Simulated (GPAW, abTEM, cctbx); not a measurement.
# (PbSe)3(SnSe)3: the scripts behind a bonding study

Short scripts, each with its output. The cell is a (PbSe)3(SnSe)3 superlattice along [001] of the rock-salt type, started at the mean lattice constant and relaxed freely, with no substrate.

## 1. Relax the structure

```text
cell
1.0
     4.341635636    0.000000000    0.000000000
     0.000000000    4.341635636    0.000000000
     0.000000000    0.000000000   18.420000000
Pb Se Sn
3 6 3
Direct
0.000000000 0.000000000 0.833333333
0.500000000 0.500000000 0.000000000
0.000000000 0.000000000 0.166666667
0.500000000 0.500000000 0.833333333
0.000000000 0.000000000 0.000000000
0.500000000 0.500000000 0.166666667
0.000000000 0.000000000 0.333333333
0.500000000 0.500000000 0.500000000
0.000000000 0.000000000 0.666666667
0.500000000 0.500000000 0.333333333
0.000000000 0.000000000 0.500000000
0.500000000 0.500000000 0.666666667
```

```python
from ase.constraints import FixSymmetry
from ase.filters import FrechetCellFilter
from ase.io import read, write
from ase.optimize import BFGS
from ase.parallel import parprint
from gpaw import GPAW, PW, FermiDirac

atoms = read("start.vasp")
atoms.set_constraint(FixSymmetry(atoms))
atoms.calc = GPAW(mode=PW(570), xc="PBE", kpts={"size": (5, 5, 2), "gamma": True},
                 occupations=FermiDirac(0.05), maxiter=120, symmetry={"tolerance": 1e-5}, txt="relax.txt")
BFGS(FrechetCellFilter(atoms), maxstep=0.15).run(fmax=0.03, steps=50)
parprint("cell  %.4f %.4f %.4f  %.2f %.2f %.2f" % tuple(atoms.cell.cellpar()))
parprint("volume %.3f A^3, largest force %.3f eV/A, largest stress %.2f GPa" % (atoms.get_volume(), abs(atoms.get_forces()).max(), 160.218 * abs(atoms.get_stress()).max()))
atoms.set_constraint()
write("relaxed.vasp", atoms, direct=True)
```

```console
$ OMP_NUM_THREADS=1 mpirun -n 4 gpaw python run.py > gpaw.log
```

```text
      Step        Energy          fmax
BFGS:    0      -50.425053        0.171244
BFGS:    1      -50.426743        0.161519
BFGS:    2      -50.442070        0.101836
BFGS:    3      -50.442782        0.103997
BFGS:    4      -50.445283        0.088934
BFGS:    5      -50.447348        0.051833
BFGS:    6      -50.448332        0.018671
cell  4.3332 4.3332 18.4231  90.00 90.00 90.00
volume 345.921 A^3, largest force 0.019 eV/A, largest stress 0.02 GPa
```

Time: 5.5 min on 4 cores of Arm Neoverse V2 (shared host), peak memory 1.9 GiB.

## 2. Build the all-electron density and subtract free atoms

```text
cell
1.0
     4.333186680    0.000000000    0.000000000
     0.000000000    4.333186680    0.000000000
     0.000000000    0.000000000   18.423051800
Pb Sn Se
3 3 6
Direct
0.000000000 0.000000000 0.831227220
0.500000000 0.500000000 0.000000000
0.000000000 0.000000000 0.168772780
0.500000000 0.500000000 0.335489180
0.000000000 0.000000000 0.500000000
0.500000000 0.500000000 0.664510820
0.500000000 0.500000000 0.829546690
0.000000000 0.000000000 0.000000000
0.500000000 0.500000000 0.170453310
0.000000000 0.000000000 0.336851740
0.500000000 0.500000000 0.500000000
0.000000000 0.000000000 0.663148260
```

```python
import numpy as np
from ase.io import read
from ase.units import Bohr
from gpaw import GPAW, PW, FermiDirac
from gpaw.calculator import GPAW as OldGPAW
from gpaw.mpi import serial_comm, world
from scipy.special import erfc
from scipy.spatial import cKDTree

atoms = read("cell.vasp")
atoms.calc = GPAW(mode=PW(450), xc="PBE", kpts={"size": (6, 6, 2), "gamma": True},
                 occupations=FermiDirac(0.05), maxiter=120, symmetry={"tolerance": 1e-5}, txt="scf.txt")
atoms.get_potential_energy()
rho = atoms.calc.get_all_electron_density(gridrefinement=2)
moments = atoms.get_magnetic_moments() if atoms.calc.get_number_of_spins() == 2 else np.zeros(len(atoms))
total = atoms.get_magnetic_moment() if moments.any() else 0.0
if world.rank == 0:
    free = OldGPAW(mode=PW(450), xc="PBE", txt=None, communicator=serial_comm)
    neutral = atoms.copy()
    neutral.set_initial_magnetic_moments(None)
    free.initialize(neutral)
    free.set_positions(neutral)
    drho = rho - free.get_all_electron_density(gridrefinement=2)
    # GPAW starts from confined atoms: exchange their smooth part for that of the datasets' free atoms
    h = np.stack(np.meshgrid(*[np.fft.fftfreq(n, 1 / n) for n in drho.shape], indexing="ij"), -1)
    gabs = np.linalg.norm(h @ atoms.cell.reciprocal(), axis=-1)
    tails = np.fft.fftn(free.get_pseudo_density(gridrefinement=2))
    g, form, v0 = np.linspace(0, gabs.max(), 1500), {}, 0
    for e in set(atoms.symbols):
        idx = atoms.symbols.search(e)
        d = free.setups[idx[0]].data
        r, w = d.rgd.r_g * Bohr, d.rgd.r_g**2 * d.rgd.dr_g
        j0 = np.sinc(2 * g[:, None] * r)
        smooth = sum(f * p**2 for f, p in zip(d.f_j, d.phit_jg)) + np.sqrt(4 * np.pi) * d.nct_g
        full = sum(f * p**2 for f, p in zip(d.f_j, d.phi_jg)) + np.sqrt(4 * np.pi) * d.nc_g
        phase = sum(np.exp(-2j * np.pi * h @ s) for s in atoms.get_scaled_positions()[idx])
        tails -= np.interp(gabs, g, j0 @ (smooth * w)) * phase * drho.size / atoms.get_volume()
        form[e] = j0 @ (full * w)
        v0 += 2 * np.pi / 3 * 14.3996 * (full * w * r**2).sum() * len(idx)  # V A^3
    tails *= 0.5 * erfc((gabs - 1.8) / 0.25)  # the tails differ at long wavelengths alone
    drho += np.fft.ifftn(tails).real  # crystal minus superposed spherical free atoms
    np.save("drho.npy", drho)
    dv = atoms.get_volume() / drho.size
    print("grid", drho.shape, " electrons %.3f" % (rho.sum() * dv), " moved by bonding %.3f e" % (abs(drho).sum() * dv / 2))
    pts = np.indices(drho.shape).reshape(3, -1).T / drho.shape @ atoms.cell
    shifts = (np.indices((3, 3, 3)).reshape(3, -1).T - 1) @ atoms.cell
    images = (atoms.positions[None] + shifts[:, None]).reshape(-1, 3)
    dist, idx = cKDTree(images).query(pts, k=4)
    out = drho.ravel()[dist[:, 0] > 0.5]
    print("deformation density beyond 0.5 A of the nuclei: max %.3f, min %.3f e/A^3" % (out.max(), out.min()))
    tie = dist < dist[:, :1] + 1e-4
    q = -np.bincount((idx % len(atoms))[tie], (drho.ravel()[:, None] / tie.sum(1, keepdims=True) * tie)[tie], len(atoms)) * dv
    print("atom        x       y       z   Voronoi charge  moment")
    for a, s, c, m in zip(atoms, atoms.get_scaled_positions(), q, moments):
        print("%-2s%-3d %7.4f %7.4f %7.4f %10.3f %10.2f" % (a.symbol, a.index + 1, *s, c, m))
    np.savez("free.npz", g=g, **form)
    print("mean inner potential of superposed free atoms %.3f V" % (v0 / atoms.get_volume()))
    print("total magnetic moment %.3f muB" % total)
```

```console
$ OMP_NUM_THREADS=1 mpirun -n 4 gpaw python run.py > gpaw.log
```

```text
grid (48, 48, 192)  electrons 600.000  moved by bonding 2.172 e
deformation density beyond 0.5 A of the nuclei: max 0.048, min -0.031 e/A^3
atom        x       y       z   Voronoi charge  moment
Pb1    0.0000  0.0000  0.8312      0.298       0.00
Pb2    0.5000  0.5000  0.0000      0.300       0.00
Pb3    0.0000  0.0000  0.1688      0.298       0.00
Sn4    0.5000  0.5000  0.3355      0.260       0.00
Sn5    0.0000  0.0000  0.5000      0.259       0.00
Sn6    0.5000  0.5000  0.6645      0.260       0.00
Se7    0.5000  0.5000  0.8295     -0.295       0.00
Se8    0.0000  0.0000  0.0000     -0.302       0.00
Se9    0.5000  0.5000  0.1705     -0.295       0.00
Se10   0.0000  0.0000  0.3369     -0.263       0.00
Se11   0.5000  0.5000  0.5000     -0.256       0.00
Se12   0.0000  0.0000  0.6631     -0.263       0.00
mean inner potential of superposed free atoms 15.978 V
total magnetic moment 0.000 muB
```

Time: 68 s.

## 3. Fourier-transform the difference

```python
from cctbx import adptbx, crystal, miller, xray
from cctbx.eltbx import tiny_pse
import numpy as np

cs = crystal.symmetry(unit_cell=(4.3332, 4.3332, 18.4231, 90, 90, 90), space_group_symbol='Hall: -P 4 2')  # P4/mmm
atoms = [  # label, site, U (iso, or U11 U22 U33 U12 U13 U23 in A^2), occupancy
    ("Pb1", (0, 0, 0.83123), 0.0000, 1),
    ("Pb2", (0.5, 0.5, 0), 0.0000, 1),
    ("Sn1", (0.5, 0.5, 0.33549), 0.0000, 1),
    ("Sn2", (0, 0, 0.5), 0.0000, 1),
    ("Se1", (0.5, 0.5, 0.82955), 0.0000, 1),
    ("Se2", (0, 0, 0), 0.0000, 1),
    ("Se3", (0, 0, 0.33685), 0.0000, 1),
    ("Se4", (0.5, 0.5, 0.5), 0.0000, 1),
]
xs = xray.structure(crystal_symmetry=cs)
for label, site, u, occ in atoms:
    u = adptbx.u_cif_as_u_star(cs.unit_cell(), u) if isinstance(u, tuple) else u
    xs.add_scatterer(xray.scatterer(label, site=site, u=u, occupancy=occ))
xs.scattering_type_registry(table="wk1995")
drho = np.load("drho.npy")
T = np.array([[1, 0, 0], [0, 1, 0], [0, 0, 1]])  # conventional axes in terms of the primitive ones
dF = np.fft.ifftn(drho) * 345.92056  # electrons a conventional cell, indexed by primitive hkl
ms = miller.build_set(cs, anomalous_flag=False, d_min=0.9).sort("resolution")
iam = ms.structure_factors_from_scatterers(xs, algorithm="direct").f_calc()
p1 = xs.expand_to_p1()
z = np.array([tiny_pse.table(sc.scattering_type).atomic_number() for sc in p1.scatterers()])
x = np.array(p1.sites_frac())
free = np.load("free.npz")
print("static structure factors of the conventional cell: F in electrons, V (Mott-Bethe) in volts")
print("   h  k  l      d  |F| table  |F| free   |F| DFT   change   |V| free  |V| DFT  change %")
for h, d, table in list(zip(ms.indices(), ms.d_spacings().data(), iam.data()))[:16]:
    df = dF[tuple(np.rint(np.linalg.solve(T, h)).astype(int))]
    phase = np.exp(2j * np.pi * x @ h)
    f = sum(np.interp(1 / d, free["g"], free[sc.scattering_type]) * p for sc, p in zip(p1.scatterers(), phase))
    fz = (z * phase).sum()
    c = 14.3996 * d * d / (np.pi * cs.unit_cell().volume())
    v0, v1 = abs(fz - f) * c, abs(fz - f - df) * c
    print("%4d%3d%3d %7.4f %9.3f %9.3f %9.3f %8.3f %9.3f %8.3f %8s" % (h + (d, abs(table), abs(f), abs(f + df), abs(f + df) - abs(f), v0, v1, "%.1f" % (100 * (v1 / v0 - 1)) if v0 > 0.02 else "-")))
```

```console
$ python run.py
```

```text
static structure factors of the conventional cell: F in electrons, V (Mott-Bethe) in volts
   h  k  l      d  |F| table  |F| free   |F| DFT   change   |V| free  |V| DFT  change %
   0  0  1 18.4231    58.171    58.140    58.137   -0.003     0.471    0.483      2.6
   0  0  2  9.2115     1.475     1.472     1.472   -0.001     0.015    0.015        -
   0  0  3  6.1410    31.437    31.353    31.352   -0.002     0.288    0.289      0.3
   0  0  4  4.6058     3.537     3.528     3.537    0.009     0.043    0.040     -6.1
   1  0  0  4.3332    30.996    30.906    30.893   -0.013     0.272    0.275      1.2
   1  0  1  4.2181     0.588     0.586     0.584   -0.002     0.003    0.003        -
   1  0  2  3.9210    62.303    62.132    62.050   -0.082     0.522    0.539      3.2
   0  0  5  3.6846    86.715    86.556    86.649    0.092     1.091    1.074     -1.5
   1  0  3  3.5405   177.244   177.063   175.965   -1.098     2.499    2.682      7.3
   1  0  4  3.1560    58.734    58.622    58.641    0.019     0.521    0.519     -0.5
   0  0  6  3.0705   515.003   515.012   515.648    0.636    10.351   10.271     -0.8
   1  1  0  3.0640   516.580   516.590   517.211    0.621    10.376   10.299     -0.7
   1  1  1  3.0225    55.097    54.988    55.018    0.030     0.394    0.391     -0.9
   1  1  2  2.9074     1.382     1.380     1.381    0.002     0.012    0.012        -
   1  0  5  2.8070     2.993     2.988     2.985   -0.003     0.020    0.020        -
   1  1  3  2.7417    29.569    29.529    29.547    0.018     0.239    0.237     -0.8
```

Time: 0.27 s on 1 core of Arm Neoverse V2 (shared host), peak memory 0.09 GiB.

## 4. Propagate a plane wave with and without the bonding term

```python
import abtem
import numpy as np
from ase.build import make_supercell
from ase.io import read

abtem.config.set({"dask.lazy": False, "fft": "fftw", "diagnostics.progress_bar": False})
M = [[0, -1, 0], [1, 0, 0], [0, 0, 1]]  # rows: x, y and beam direction in the primitive cell's axes
unit = make_supercell(read("cell.vasp"), M)
unit.set_cell(list(unit.cell.lengths()) + [90, 90, 90], scale_atoms=True)
unit.positions[:, 2] += 0.7676  # keeps atomic planes off the slice boundaries
unit.wrap()
slab = unit * (1, 1, 33)
print(slab.get_chemical_formula(), "| box %.2f x %.2f x %.2f A" % tuple(slab.cell.lengths()))

# change of the potential by bonding, from the DFT deformation density (Poisson's equation term by term)
drho = np.load("drho.npy")
prim = read("cell.vasp")
h = np.stack(np.meshgrid(*[np.fft.fftfreq(n, 1 / n) for n in drho.shape], indexing="ij"), -1).reshape(-1, 3).astype(int)
g2 = ((h @ prim.cell.reciprocal()) ** 2).sum(1)
keep = (g2 > 0) & (g2 < 2.5**2)
shape = (124, 124, 108)
vg = np.zeros(shape, complex)
hm = h[keep] @ np.array(M).T
move = np.exp(-2j * np.pi * hm[:, 2] * (0.7676 / unit.cell[2, 2] - 0.5 / shape[2]))  # the same shift, sampled at mid-points
vg[tuple(hm.T % np.array(shape)[:, None])] = -14.3996 / np.pi * (np.fft.fftn(drho).ravel() / drho.size)[keep] / g2[keep] * move
dV = np.fft.ifftn(vg).real * vg.size
dV = dV.reshape(124, 124, 12, 9).mean(3) * unit.cell[2, 2] / 12  # V A, projected in each slice
dV = np.tile(dV.transpose(2, 0, 1), (33, 1, 1))


def build(atoms):
    p = abtem.Potential(atoms, gpts=(124, 124), slice_thickness=[slab.cell[2, 2] / 396] * 396,
                        parametrization="lobato", projection="infinite", exit_planes=36).build()
    p.array[:] += BONDING * dV
    return p


def potentials():
    yield build(slab)  # atoms at rest


for label, BONDING in (("IAM", 0.0), ("DFT", 1.0)):
    print("=====", label)
    potential = build(slab)
    print("grid", potential.gpts, "slices", potential.num_slices)
    thickness = potential.exit_thicknesses
    wave = abtem.PlaneWave(energy=100000)
    dp = np.mean([wave.multislice(p).diffraction_patterns(max_angle="valid").array for p in potentials()], axis=0)
    hkl = [(0, 0, 0), (1, 0, 0), (1, 1, 0), (2, 0, 0), (2, 1, 0), (2, 2, 0), (3, 0, 0)]
    nx, ny = dp.shape[-2:]
    print("intensity of each beam, fraction of the incident wave")
    print("  t (A)" + "".join("%9s" % " ".join(map(str, h)) for h in hkl) + "  diffuse    total")
    grid = np.zeros((nx, ny), bool)
    grid[nx // 2 % 1::1, ny // 2 % 1::1] = True
    for t, a in list(zip(thickness, dp))[1:]:
        idx = [np.rint(np.array(M) @ np.linalg.solve([[1, 0, 0], [0, 1, 0], [0, 0, 1]], h)).astype(int) for h in hkl]
        print("%7.1f" % t + "".join("%9.5f" % a[nx // 2 + i[0] * 1, ny // 2 + i[1] * 1] for i in idx) + "%9.4f%9.4f" % (a[~grid].sum(), a.sum()))
```

```console
$ python run.py
```

```text
Pb99Se198Sn99 | box 4.33 x 4.33 x 607.96 A
===== IAM
grid (124, 124) slices 396
intensity of each beam, fraction of the incident wave
  t (A)    0 0 0    1 0 0    1 1 0    2 0 0    2 1 0    2 2 0    3 0 0  diffuse    total
   55.3  0.78933  0.00005  0.01460  0.00334  0.00002  0.00288  0.00005   0.0000   0.9815
  110.5  0.64645  0.00017  0.01919  0.00099  0.00009  0.00445  0.00006   0.0000   0.9528
  165.8  0.51549  0.00095  0.02936  0.00115  0.00005  0.00309  0.00003   0.0000   0.9053
  221.1  0.41450  0.00127  0.03088  0.00195  0.00001  0.00224  0.00004   0.0000   0.8436
  276.3  0.34323  0.00156  0.01386  0.00167  0.00009  0.00333  0.00012   0.0000   0.7627
  331.6  0.34587  0.00275  0.00574  0.00003  0.00001  0.00142  0.00003   0.0000   0.6992
  386.9  0.34950  0.00268  0.00012  0.00033  0.00002  0.00059  0.00005   0.0000   0.6627
  442.2  0.29846  0.00180  0.00156  0.00181  0.00007  0.00108  0.00012   0.0000   0.6302
  497.4  0.25026  0.00223  0.00395  0.00048  0.00000  0.00109  0.00006   0.0000   0.5877
  552.7  0.17575  0.00207  0.00932  0.00046  0.00001  0.00059  0.00005   0.0000   0.5265
  608.0  0.10272  0.00197  0.01122  0.00111  0.00002  0.00056  0.00009   0.0000   0.4628
===== DFT
grid (124, 124) slices 396
intensity of each beam, fraction of the incident wave
  t (A)    0 0 0    1 0 0    1 1 0    2 0 0    2 1 0    2 2 0    3 0 0  diffuse    total
   55.3  0.79242  0.00006  0.01407  0.00328  0.00002  0.00288  0.00005   0.0000   0.9815
  110.5  0.65380  0.00017  0.01809  0.00088  0.00009  0.00442  0.00006   0.0000   0.9531
  165.8  0.52766  0.00097  0.02769  0.00118  0.00005  0.00306  0.00003   0.0000   0.9064
  221.1  0.42698  0.00130  0.02992  0.00198  0.00001  0.00220  0.00004   0.0000   0.8460
  276.3  0.35108  0.00158  0.01381  0.00179  0.00009  0.00341  0.00012   0.0000   0.7664
  331.6  0.34979  0.00278  0.00597  0.00002  0.00002  0.00153  0.00003   0.0000   0.7031
  386.9  0.35302  0.00274  0.00022  0.00032  0.00002  0.00063  0.00005   0.0000   0.6661
  442.2  0.30447  0.00184  0.00139  0.00172  0.00007  0.00103  0.00012   0.0000   0.6334
  497.4  0.25761  0.00223  0.00372  0.00042  0.00000  0.00109  0.00006   0.0000   0.5915
  552.7  0.18414  0.00206  0.00915  0.00038  0.00000  0.00059  0.00005   0.0000   0.5318
  608.0  0.10984  0.00193  0.01145  0.00111  0.00002  0.00057  0.00009   0.0000   0.4691
```

Time: 6.1 s.

[Outputs are excerpts: Python notices, other lines and further rows are left out; steps that failed or that the build refused (PBEsol, TPSS) are not shown.]

[Logs are printed without paths, hosts, clocks, repeated set-up lines and the standing remarks that a program may print on its own settings, such as how far it seeks lower states.]
